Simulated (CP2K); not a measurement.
Pyrrolidine has these distinct C atoms: C1 (bonded to 2 C and 2 H) and C3 (bonded to C, N and 2 H).

```xyz
14

C    -0.2239   -1.1599    0.1285
C     1.1225   -0.3856    0.0786
C     0.7046    1.1091    0.0381
N    -0.6861    1.1592   -0.4512
C    -1.3085   -0.0497    0.1192
H    -0.3320   -1.8127   -0.7482
H    -0.3032   -1.8007    1.0168
H     1.6928   -0.6521   -0.8216
H     1.7635   -0.6073    0.9422
H     0.7238    1.5354    1.0539
H     1.3555    1.7304   -0.5903
H    -0.6768    1.0716   -1.4710
H    -2.2101   -0.3207   -0.4447
H    -1.6221    0.1830    1.1497
```

Their partial C K spectra (CP2K XAS_TDP, all-electron GAPW, PBEh(45%), aug-cc-pVDZ, TDA, GW2X-corrected core level, no relativity) are given in random order, each times the number of alike atoms.

Gaussian full width 0.5 eV, oscillator strength per eV, alike atoms added, rows of zeros left out:

```tsv
E (eV)	curve 1	curve 2
289.00	0.003	0.000
289.25	0.020	0.000
289.50	0.041	0.000
289.75	0.058	0.004
290.00	0.059	0.025
290.25	0.021	0.041
290.50	0.011	0.045
290.75	0.010	0.060
291.00	0.012	0.043
291.25	0.025	0.038
291.50	0.021	0.026
291.75	0.026	0.023
292.00	0.089	0.030
292.25	0.135	0.025
292.50	0.095	0.051
292.75	0.063	0.122
293.00	0.052	0.137
293.25	0.037	0.080
293.50	0.031	0.044
293.75	0.040	0.058
294.00	0.048	0.070
294.25	0.044	0.050
294.50	0.024	0.053
294.75	0.014	0.041
295.00	0.016	0.020
295.25	0.015	0.015
295.50	0.010	0.012
```

Which curve belongs to which atom?

Curve 1: C1 (bonded to 2 C and 2 H), leading line at 289.47 eV (f = 0.009 an atom), ionisation energy 291.56 eV, term value 2.09 eV. Curve 2: C3 (bonded to C, N and 2 H), leading line at 290.19 eV (f = 0.010 an atom), ionisation energy 292.27 eV, term value 2.08 eV. The leading line of an atom is its first one with 35 % of the strongest within 2.5 eV of its lowest line over the strength cut. A line lies at the core ionisation energy, which rises as an atom loses charge to its neighbours or to a π system, less the term value, which is large for a low π* or σ* orbital with weight on that atom.

Cost of the run (CP2K, core-level spectrum, PBEh(45%), all-electron, C4H9N, 14 atoms, basis aug-cc-pVDZ): 26 s of wall time on 2 threads of Arm Neoverse V2, shared host.

[Banner, clock and machine lines of the logs are left out without a mark of their own.]

[Logs are printed without paths, hosts, clocks, repeated set-up lines and the standing remarks that a program may print on its own settings, such as how far it seeks lower states.]

[Hosts, paths, dates, database ids (printed as entryN), source tags and the programs' standing remarks are cut or masked in the printed files.]
